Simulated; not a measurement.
Computed results, one entry a study.

```
1T-SbSeI monolayer in a perpendicular field
1.0
     4.09969    0.00000    0.00000
    -2.04984    3.55043    0.00000
     0.00000    0.00000   21.60861
I Sb Se
1 1 1
Direct
  0.66667 0.33333 0.41650
  0.00000 0.00000 0.51443
  0.33333 0.66667 0.58350
# method: plane-wave DFT, PBE-D3(BJ), built-in PAW (set soft_1); PAW set soft_1 (and 1 further level or step)
# program: unnamed code
# settings of one run: cutoff 420 eV, 12×12×1 k-mesh, smearing width 0.02585 eV, 1 layers, stack 1T-SbSeI monolayer, PAW set soft 1
# cost: 4 runs, 1.7 min in all on 2 threads of Intel Xeon Platinum 8559C (Emerald Rapids), shared host (the runs of this entry)
# notes: The program’s warnings: xc potential rough in thin density. Semilocal functionals give gaps that are too small, and excitons are not included. Spin-orbit coupling is left out, which matters for the bands of elements this heavy.
# gap without field: 1.32 eV
# ionisation energy, upper face: 5.56 eV
# electron affinity, upper face: 4.24 eV
# step between the vacuum levels: 0.0425 eV
# equivalent conductor thickness, atoms held: 5.78 Å
```

[Logs are printed without paths, hosts, clocks, repeated set-up lines and the standing remarks that a program may print on its own settings, such as how far it seeks lower states.]

[Hosts, paths, dates, database ids (printed as entryN), source tags and the programs' standing remarks are cut or masked in the printed files.]

[Maps of the electrostatic potential energy from the program leave out the sawtooth potential of an applied field or a dipole correction, so their vacuum need not be flat; planar profiles and work functions include it.]
